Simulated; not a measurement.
# How many bands does the GW gap of HfS2/HfS2/HfS2 (1T multilayer) need?

How do accuracy and time trade against each other in G0W0 on HfS2/HfS2/HfS2 (1T multilayer)?

Main program and level: unnamed code; G0W0 on PBE, plane waves, PAW; PAW set soft_1.

### 1. Set-up

The cell holds 9 atoms: 3 Hf and 6 S. Its edges and angles: a = 3.614 Å, b = 3.614 Å, c = 52.100 Å, α = 90.0°, β = 90.0°, γ = 120.0°. Regions: layer 1 (HfS2), 3 atoms (1 Hf and 2 S); layer 2 (HfS2), 3 atoms (1 Hf and 2 S); layer 3 (HfS2), 3 atoms (1 Hf and 2 S). Vacuum lies along c.

The structure was relaxed with PBE-D3(BJ). The runs that relaxed it are not among those shown. Spin-orbit coupling is left out unless a step names it. The Coulomb interaction is cut off across the vacuum.

### 2. 313 empty bands, screening to 38 eV

Now the one-shot GW correction: screening in the RPA, then the self-energy of the levels asked for. This step takes PAW set soft_1 files.

Contents of input.yaml:

```yaml
crystal:
  lattice:
    - [3.6143115939, 0.0, 0.0]
    - [-1.8071557969, 3.1300856575, 0.0]
    - [0.0, 0.0, 52.1]
  atoms:
    - { symbol: Hf, position: [0.0, 0.0, 0.3890936916] }
    - { symbol: S, position: [0.3333333333, 0.6666666667, 0.4169792864] }
    - { symbol: S, position: [0.6666666667, 0.3333333333, 0.3611506974] }
    - { symbol: Hf, position: [0.0, 0.0, 0.5] }
    - { symbol: S, position: [0.3333333333, 0.6666666667, 0.5278709897] }
    - { symbol: S, position: [0.6666666667, 0.3333333333, 0.4721290103] }
    - { symbol: Hf, position: [0.0, 0.0, 0.6109063084] }
    - { symbol: S, position: [0.3333333333, 0.6666666667, 0.6388493026] }
    - { symbol: S, position: [0.6666666667, 0.3333333333, 0.5830207136] }
  periodic: [true, true, false]
kpoints:
  mp_grid: { grid: [6, 6, 1] }
hamiltonian:
  xc: pbe
  pseudopotentials: { kind: paw, paw: { folder: soft_1 } }
scf:
  occupations: { method: fixed }
gw:
  n_empty_bands: 313
  ecut_chi: 38
  qp_bands: [v3, c3]
  qp_kpoints: band_edges
  screening: { model: contour_deformation }
```

Run with:

```
dft run input.yaml --threads 3 --pin off --max-ram 92160MiB --backend cuda --events-out ev --progress --plain --runs-dir out --devices 1 --max-vram 13GiB
```

Numbers of over 12 decimals in the logs are rounded to 6 here.

Output:

```text
GPUs: using 1 of 1 available (devices: 1).
Engine: dft, x86_64-unknown-linux-gnu
Pseudopotentials: kind: paw
Pseudopotential: Hf, paw, valence charge 26, recommended cutoff 420 eV (normal), soft_1/Hf.paw
Pseudopotential: S, paw, valence charge 6, recommended cutoff 420 eV (normal), soft_1/S.paw
Functional definition: PBE
  parameter kappa = 0.804
  parameter beta = 0.066725
  exchange = pbe_x(kappa = kappa, mu = beta*pi^2/3)
  correlation = pbe_c(beta = beta)
device memory: the entry about to start is reckoned to put 5.1 GiB on a device that reports 47.8 GiB free (of which the cap on the GPU budget leaves the run 13.0 GiB)
GPU FFT provider: cuFFT
GPU libraries: cuBLAS 13.8.2, cuFFT 12.4.0, cuSOLVER 12.3.4
Crystal: 9 atoms, lattice volume = 589.413 Å³
Basis set: ecut = 420 eV, 11395 PW (Γ)
Bands: 69, of which v1, the nominal top of the filled ones, is band 57 counted from 1 (56 counted from 0)
Symmetry: 12 space group operations
Space group: P-3m1 (ITA 164), of the structure as read, at distance tolerance 8.4e-5 Å
k-points: 7 of 36
Non-local potential: Hf, projectors of the file, l = 0: 3, l = 1: 2, l = 2: 2, l = 3: 3
Non-local potential: S, projectors of the file, l = 0: 2, l = 1: 2, l = 2: 1
PAW form: soft (Blöchl's): semilocal exchange-correlation on the pseudo side does not see the compensation charge
PAW one-centre angular grid: Hf, 590 points (default); XC on 64 Gauss nodes
PAW one-centre angular grid: S, 110 points (default); XC on 64 Gauss nodes
Initial density: superposition of atomic densities (neutral atoms: chi_scale 0, normalization atom)
Initial wavefunctions: pseudopotential atomic-orbital guess
GPU buffer pool allocated for 225000 grid points (all kernels)
GPU transforms: local potential and band sums: pruned to the plane-wave sphere, on 25×25×360
Functional: x = pbe(κ = 0.804, μ = 0.219515), c = pbe(β = 0.066725)
SCF iter   1: F=—  HF=-52595.586385 eV  |F-HF|=—  |Δ(HF+E_count)|=         —  Δρ=3.07e-2  dr2=8.85e0  ethr=3.10e-3  ⟨swp⟩=7.0  Hψ=2337  notcnv=0  defer=59
preconditioner: auto → Resta (q_TF=auto, 2.075 Å⁻¹)  ε∞=2.6  [insulator: Δε(μ)=2.066 eV  Ē_g=11.606 eV  n_scr=88 (ndim 8)  ℏωp=14.5 eV  f_vac=0.657  ε∞_Penn≈2.6  vacuum switching on, ρ_ref=9.8e-3 e/Å³]
SCF iter   2: F=—  HF=-52593.135429 eV  |F-HF|=—  |Δ(HF+E_count)|=    2.45e0  Δρ=1.20e-2  dr2=9.48e-1  ethr=3.10e-3  ⟨swp⟩=4.3  Hψ=1163  notcnv=0  defer=57
SCF iter   3: F=—  HF=-52592.977723 eV  |F-HF|=—  |Δ(HF+E_count)|=   1.58e-1  Δρ=6.05e-3  dr2=1.77e-1  ethr=8.31e-4  ⟨swp⟩=3.1  Hψ=1090  notcnv=0  defer=65
SCF iter   4: F=—  HF=-52592.986269 eV  |F-HF|=—  |Δ(HF+E_count)|=   8.55e-3  Δρ=2.62e-3  dr2=2.55e-2  ethr=1.55e-4  ⟨swp⟩=3.1  Hψ=918  notcnv=0  defer=70
SCF iter   5: F=—  HF=-52592.991005 eV  |F-HF|=—  |Δ(HF+E_count)|=   4.74e-3  Δρ=5.92e-4  dr2=5.58e-3  ethr=2.24e-5  ⟨swp⟩=3.3  Hψ=1116  notcnv=0  defer=70
SCF iter   6: F=—  HF=-52592.989277 eV  |F-HF|=—  |Δ(HF+E_count)|=   1.73e-3  Δρ=2.82e-4  dr2=2.35e-3  ethr=4.89e-6  ⟨swp⟩=3.9  Hψ=1014  notcnv=0  defer=70
SCF iter   7: F=—  HF=-52592.989038 eV  |F-HF|=—  |Δ(HF+E_count)|=   2.39e-4  Δρ=1.21e-4  dr2=1.04e-4  ethr=2.07e-6  ⟨swp⟩=3.1  Hψ=856  notcnv=0  defer=69
SCF iter   8: F=—  HF=-52592.989078 eV  |F-HF|=—  |Δ(HF+E_count)|=   4.01e-5  Δρ=5.13e-5  dr2=1.38e-5  ethr=9.09e-8  ⟨swp⟩=3.3  Hψ=1059  notcnv=0  defer=59
SCF iter   9: F=—  HF=-52592.989100 eV  |F-HF|=—  |Δ(HF+E_count)|=   2.19e-5  Δρ=1.45e-5  dr2=1.10e-6  ethr=1.21e-8  ⟨swp⟩=2.7  Hψ=976  notcnv=0  defer=56
SCF iter  10: F=—  HF=-52592.989100 eV  |F-HF|=—  |Δ(HF+E_count)|=   2.38e-7  Δρ=5.58e-6  dr2=3.57e-7  ethr=9.69e-10  ⟨swp⟩=3.6  Hψ=1187  notcnv=0  defer=56
SCF iter  11: F=-52592.989100 eV  HF=-52592.989100 eV  |F-HF|=1.18e-8  |Δ(HF+E_count)|=   9.26e-8  Δρ=1.80e-6  dr2=2.53e-8  ethr=8.77e-11  ⟨swp⟩=25.3  Hψ=3756  notcnv=0
SCF 1 converged in 11 iterations: F = -52592.989100 eV  dr2 = 2.53e-8
  greatest PAW one-centre occupation: 0.999 electrons in one spin orbital (limit 2), on the Hf atom at site 6 (counted from 0), in its partial waves of l = 0
device memory: the entry about to start is reckoned to put 6.1 GiB (of the 6.2 GiB reckoned in all, the device holds 0.1 GiB already) on a device that reports 44.1 GiB free (of which the cap on the GPU budget leaves the run 12.9 GiB)
NSCF: frozen V_eff on 7 k-points
the band table was solved once the SCF had ended and its energy, with any forces and stress, was formed, with the checks that follow a solve (2666 applications of the Hamiltonian). They found nothing against the state; the energy, forces and stress were not computed again (output.eigenvalues in the input reference)
device memory: the entry about to start is reckoned to put 6.0 GiB on a device that reports 44.2 GiB free (of which the cap on the GPU budget leaves the run 13.0 GiB)
NSCF: frozen V_eff on 7 k-points
G₀W₀ screening: q 1/7
[... further progress lines ...]
SCF converged after 11 iterations
Free energy (F): -52592.989100 eV
Harris-Foulkes:  -52592.989100 eV  (|F-HF|=1.18e-8)
Internal energy: -52592.989100 eV  (E = F + TS)
E sigma→0 (E₀):  -52592.989100 eV
Fermi energy:    -6.312516 eV
--- Per-component energies (eV) ---
  E_band       = -2371.262961
  E_kinetic    = 1849.936734
  E_local      = -804723.103791  (includes V_loc(G=0)·N_el)
  E_nonlocal   = 390.285847
  E_hartree    = 400803.943052
  E_xc         = -1332.278149
  E_vxc        = -1259.463685  (∫ρ·V_xc dr)
  E_paw        = -26744.593849  (= ΣΔE_a)
  E_vpaw       = -236.821048  (= ΣTr[D̂ρ^β])
  E_aug_tail   = 0.000246  (compensation charges beyond the density's cutoff)
  E_ewald      = 377162.820811
  E_smearing   = -0.000000  (= −TS)
  E_closure    = 0.000000  (closes the sum)
  Σ components = -52592.989100   (vs F -52592.989100, Δ=0.00e0)
--- Band table (eV; the first three rows and the last of 7) ---
  k-point 0: bands = [... 53 lower, -6.3594, -6.3594, -6.3125, -6.3125, -4.3221, -4.3221, -4.2937, -4.2937, ... 8 higher]
  k-point 1: bands = [... 53 lower, -6.9477, -6.8794, -6.8014, -6.4319, -4.4606, -4.4343, -4.4246, -3.5341, ... 8 higher]
  k-point 2: bands = [... 53 lower, -7.4008, -7.3186, -7.2808, -6.9538, -5.0071, -4.9529, -4.9109, -2.6377, ... 8 higher]
  k-point 6: bands = [... 53 lower, -8.1802, -8.1195, -8.1195, -7.9678, -3.6185, -3.5284, -3.4629, -2.8989, ... 8 higher]
--- G₀W₀: contour deformation, 7 samples at zero and on the imaginary axis and 1 off it, 36 q-points, 313 empty bands' worth ---
  eigenvalues of the whole cell's RPA ε∞ on this k-mesh (on a slab, of 1 + 4πα/V) = 1.2673, 4.6844, 4.6844; static W/v taken at q = 0 is 0.347762
  gw.qp_kpoints: band_edges: 4 of 7 stored k-points solved, in 1 pass; an edge of the gap read off the rows below is read off those points alone
    valence top: of the k-points left out ik 4 came nearest to being solved in a further pass, in band 57 (counted from 1, as in the quasiparticle table): it holds the edge there only if its correction is more favourable than any solved in that band by at least 0.569 eV; those differ by 0.106 eV
    conduction bottom: of the k-points left out ik 5 came nearest to being solved in a further pass, in band 58 (counted from 1, as in the quasiparticle table): it holds the edge there only if its correction is more favourable than any solved in that band by at least 0.875 eV; those differ by 0.159 eV
    ik  band        ε_KS         Σx   Σc(E_QP)       V_xc       Z   E_QP_lin       E_QP  E_QP is
     0    55     -6.3594   -18.6298     2.2062   -16.3398  0.7461    -6.4433    -6.4430  root
     0    56     -6.3125   -18.6690     2.2001   -16.4075  0.7489    -6.3740    -6.3739  root
     0    57     -6.3125   -18.6690     2.2001   -16.4075  0.7489    -6.3740    -6.3739  root
     0    58     -4.3221   -10.7343    -4.2278   -15.8552  0.7516    -3.4034    -3.4290  root
     0    59     -4.3221   -10.7343    -4.2278   -15.8552  0.7516    -3.4034    -3.4290  root
     0    60     -4.2937   -10.7716    -4.2230   -15.9098  0.7479    -3.3499    -3.3785  root
     1    55     -6.8794   -18.1890     2.1324   -15.9597  0.7443    -6.9766    -6.9764  root
     1    56     -6.8014   -17.9999     2.4125   -15.4194  0.7357    -6.9702    -6.9694  root
     1    57     -6.4319   -18.2415     2.3016   -15.8647  0.7429    -6.5072    -6.5070  root
     1    58     -4.4606   -10.4727    -3.9899   -15.2939  0.7534    -3.6078    -3.6293  root
     1    59     -4.4343   -10.4788    -4.0060   -15.3372  0.7496    -3.5579    -3.5819  root
     1    60     -4.4246   -10.4768    -4.0181   -15.3404  0.7504    -3.5560    -3.5792  root
     2    55     -7.3186   -18.4255     2.4754   -15.7786  0.7390    -7.4910    -7.4901  root
     2    56     -7.2808   -17.9972     2.5877   -15.2036  0.7268    -7.4881    -7.4867  root
     2    57     -6.9538   -18.2442     2.4753   -15.6405  0.7364    -7.0826    -7.0821  root
     2    58     -5.0071   -10.0779    -3.7261   -14.5612  0.7570    -4.2342    -4.2500  root
     2    59     -4.9529   -10.1660    -3.6758   -14.6249  0.7536    -4.1522    -4.1699  root
     2    60     -4.9109   -10.3091    -3.6567   -14.7435  0.7551    -4.1163    -4.1332  root
     3    55     -7.4093   -18.6136     2.6592   -15.7326  0.7342    -7.6326    -7.6311  root
     3    56     -7.3136   -18.6911     2.6383   -15.8617  0.7390    -7.5057    -7.5047  root
     3    57     -7.2504   -18.2274     2.5844   -15.4758  0.7335    -7.4184    -7.4176  root
     3    58     -5.2096   -10.2123    -3.5432   -14.4892  0.7572    -4.4619    -4.4759  root
     3    59     -5.1391   -10.3423    -3.4930   -14.6018  0.7535    -4.3562    -4.3726  root
     3    60     -5.1064   -10.3972    -3.4937   -14.6491  0.7555    -4.3327    -4.3482  root
```

It took 35 s on 1 × NVIDIA H100 80GB HBM3 (shared by 6 runs) with 3 threads of AMD EPYC 7R13 (Zen 3), shared host; peak memory 1.9 GiB; 54 s of CPU time.

In the SCF lines HF is the Harris–Foulkes energy and dr2 the Hartree energy of the density residual, in eV; the loop may stop once dr2 is under the threshold and the program's other checks hold. Hψ counts applications of the Hamiltonian.

This step gave:

```yaml
bands_summed: 370
plane_waves_in_the_screening_matrix: 299
q_points_in_the_mesh: 36
g0w0_gap_on_the_mesh: 1.898 eV
k_of_the_valence_top: 0, 0, 0
k_of_the_conduction_bottom: 0, -0.5, 0
starting_gap_on_the_mesh: 1.103 eV
z_at_the_valence_top: 0.7489
z_at_the_conduction_bottom: 0.7572
least_direct_g0w0_gap_on_the_computed_points: 2.832 eV
```

The gap on the mesh goes from 1.10 eV to 1.90 eV, a correction of +0.80 eV. Between the two edge states, bare exchange in place of the xc potential would open the gap by 6.54 eV, and correlation takes back 5.74 eV.

### 3. 783 empty bands, screening to 70 eV

Another rung: the empty bands reach about as high as the screening cutoff, so the two stay in balance.

Changes to input.yaml since step 2:

```diff
@@ -23,5 +23,6 @@
   occupations: { method: fixed }
+  convergence: { dr2_threshold: 1.0e-10 }
 gw:
-  n_empty_bands: 313
-  ecut_chi: 38
+  n_empty_bands: 783
+  ecut_chi: 70.0
   qp_bands: [v3, c3]
```

Output:

```text
GPUs: using 1 of 1 available (devices: 1).
[...]
GPU FFT provider: cuFFT
GPU libraries: cuBLAS 13.8.2, cuFFT 12.4.0, cuSOLVER 12.3.4
Crystal: 9 atoms, lattice volume = 589.413 Å³
Basis set: ecut = 420 eV, 11395 PW (Γ)
Bands: 69, of which v1, the nominal top of the filled ones, is band 57 counted from 1 (56 counted from 0)
[... 1 set-up line as in the run before ...]
[...]
k-points: 7 of 36
[...]
GPU buffer pool allocated for 225000 grid points (all kernels)
[...]
SCF iter   1: F=—  HF=-52595.586385 eV  |F-HF|=—  |Δ(HF+E_count)|=         —  Δρ=3.07e-2  dr2=8.85e0  ethr=3.10e-3  ⟨swp⟩=7.0  Hψ=2337  notcnv=0  defer=59
[...]
SCF iter  15: F=-52592.989100 eV  HF=-52592.989100 eV  |F-HF|=3.93e-10  |Δ(HF+E_count)|=  4.37e-10  Δρ=4.25e-8  dr2=1.09e-11  ethr=1.00e-12  ⟨swp⟩=4.0  Hψ=1408  notcnv=0
SCF 1 converged in 15 iterations: F = -52592.989100 eV  dr2 = 1.09e-11
[...]
NSCF: frozen V_eff on 7 k-points
[...]
WARN: eigensolver did not converge (k=3): 2 band(s) unlocked after 6 eigensolves, warm-restarted (20 sweeps on the last) at ethr=1.36e-11 eV (storage-precision floor; scheduled 1.00e-12 eV) (lowest unlocked band 843, counted from 0; max residual 2.19e-4 eV among the unlocked bands, 2.19e-4 eV over every band; other slots of this pass that fall short are told together in one closing line; warning suppressed until the next SCF loop or pass starts)
G₀W₀ screening: q 1/7
[... further progress lines ...]
SCF converged after 15 iterations
Free energy (F): -52592.989100 eV
[...]
band pass: the eigensolver left bands unlocked in 1 slot; of largest residual, k=3: 1 band unlocked, the lowest band 844 (counted from 1), max residual 8.17e-5 eV over all its bands; `*` marks the rows of those k-points, and any row can be off: every row's sums read bands of every k-point
[...]
0    55     -6.3593   -18.6298     1.9049   -16.3398  0.7372    -6.7481    -6.7444  root
     0    56     -6.3125   -18.6690     1.8937   -16.4075  0.7399    -6.6835    -6.6803  root
     0    57     -6.3125   -18.6690     1.8937   -16.4075  0.7399    -6.6835    -6.6803  root
     0    58     -4.3222   -10.7344    -4.4918   -15.8553  0.7454    -3.6811    -3.6932  root
     0    59     -4.3222   -10.7344    -4.4918   -15.8553  0.7454    -3.6811    -3.6932  root
     0    60     -4.2937   -10.7716    -4.4847   -15.9098  0.7417    -3.6265    -3.6403  root
     1    55     -6.8794   -18.1890     1.8469   -15.9597  0.7362    -7.2657    -7.2619  root
     1    56     -6.8014   -17.9999     2.1466   -15.4194  0.7268    -7.2409    -7.2353  root
[...]
2    57     -6.9537   -18.2442     2.2019   -15.6405  0.7274    -7.3602    -7.3555  root
     2    58     -5.0072   -10.0780    -3.9648   -14.5612  0.7511    -4.4819    -4.4887  root
     2    59     -4.9529   -10.1660    -3.9143   -14.6249  0.7475    -4.4004    -4.4083  root
     2    60     -4.9109   -10.3091    -3.8999   -14.7436  0.7487    -4.3689    -4.3764  root
     3    55     -7.4093   -18.6136     2.3896   -15.7326  0.7263    -7.9082    -7.9007  root *
     3    56     -7.3136   -18.6910     2.3608   -15.8617  0.7310    -7.7886    -7.7820  root *
     3    57     -7.2504   -18.2273     2.3192   -15.4758  0.7245    -7.6887    -7.6827  root *
     3    58     -5.2097   -10.2123    -3.7789   -14.4893  0.7512    -4.7057    -4.7117  root *
     3    59     -5.1391   -10.3423    -3.7305   -14.6018  0.7472    -4.6028    -4.6100  root *
     3    60     -5.1064   -10.3972    -3.7355   -14.6491  0.7490    -4.5834    -4.5900  root *
[key lines of the parts left out:]
Fermi energy:    -6.312496 eV
```

Elapsed: 42 s, on 1 × NVIDIA H100 80GB HBM3 (shared by 6 runs) with 3 threads; peak memory 3.1 GiB.

Numbers from this step:

```yaml
bands_summed: 840
plane_waves_in_the_screening_matrix: 845
q_points_in_the_mesh: 36
g0w0_gap_on_the_mesh: 1.969 eV
k_of_the_valence_top: 0, 0, 0
k_of_the_conduction_bottom: 0, -0.5, 0
starting_gap_on_the_mesh: 1.103 eV
z_at_the_valence_top: 0.7399
z_at_the_conduction_bottom: 0.7512
least_direct_g0w0_gap_on_the_computed_points: 2.867 eV
```

Against the run with 6×6×1 mesh, 313 empty bands, screening to 38 eV, PAW set soft_1 files, the gap moves by +0.07 eV.

### 4. The runs together

Times are wall times on 1 × NVIDIA H100 80GB HBM3 (shared by 6 runs) with 3 threads of AMD EPYC 7R13 (Zen 3), shared host, good to a factor of about two.

```
 mesh           files            frequency  bands summed  cutoff (eV)  start (eV)  G0W0 (eV)  time  host memory (GiB)
6×6×1  PAW set soft_1  contour deformation           370           38       1.103      1.898  35 s                1.9
6×6×1  PAW set soft_1  contour deformation           840           70       1.103      1.969  42 s                3.1
```

How the two edges are built up, in eV (the quasiparticle level is the starting level plus Σx plus Σc less Vxc):

```
      run               edge  start      Σx     Σc     Vxc     Z     QP
370 bands        valence top  -6.31  -18.67   2.20  -16.41  0.75  -6.37
370 bands  conduction bottom  -5.21  -10.21  -3.54  -14.49  0.76  -4.48
840 bands        valence top  -6.31  -18.67   1.89  -16.41  0.74  -6.68
840 bands  conduction bottom  -5.21  -10.21  -3.78  -14.49  0.75  -4.71
```

### 5. Outcome

- 370 bands, 38 eV: 1.898 eV
- 840 bands, 70 eV: 1.969 eV
- estimated limit in bands and cutoff: 2.02 eV
- mesh and start: 6×6×1, PBE

In words: A line in one over the bands through the two rungs gives 2.02 eV, +0.06 eV from the top rung; with two points alone it is an unchecked estimate. The rungs stand 0.13 eV (370 bands) and 0.06 eV (840 bands) from it. From 370 to 840 bands the gap moves by +0.07 eV. Σc changes by −0.31 eV at the valence top and −0.24 eV at the conduction bottom, so the levels themselves move more than the gap between them. The mesh in the plane is coarse for a sheet; gap and any exciton binding can still move on denser ones. The many-body steps are scalar-relativistic: spin-orbit coupling is not in them.

[Paths, hosts, dates, memory and timing lines, banners, echoed tables and standing remarks are left out of the program output.]

[Logs are printed without paths, hosts, clocks, repeated set-up lines and the standing remarks that a program may print on its own settings, such as how far it seeks lower states.]

[Runs of the session that timed out or met a known fault of the program may be left out.]

[Cells called generated may have been cut or substituted from an entry of the Crystallography Open Database or the Materials Project.]

[Hosts, paths, dates, database ids (printed as entryN), source tags and the programs' standing remarks are cut or masked in the printed files.]
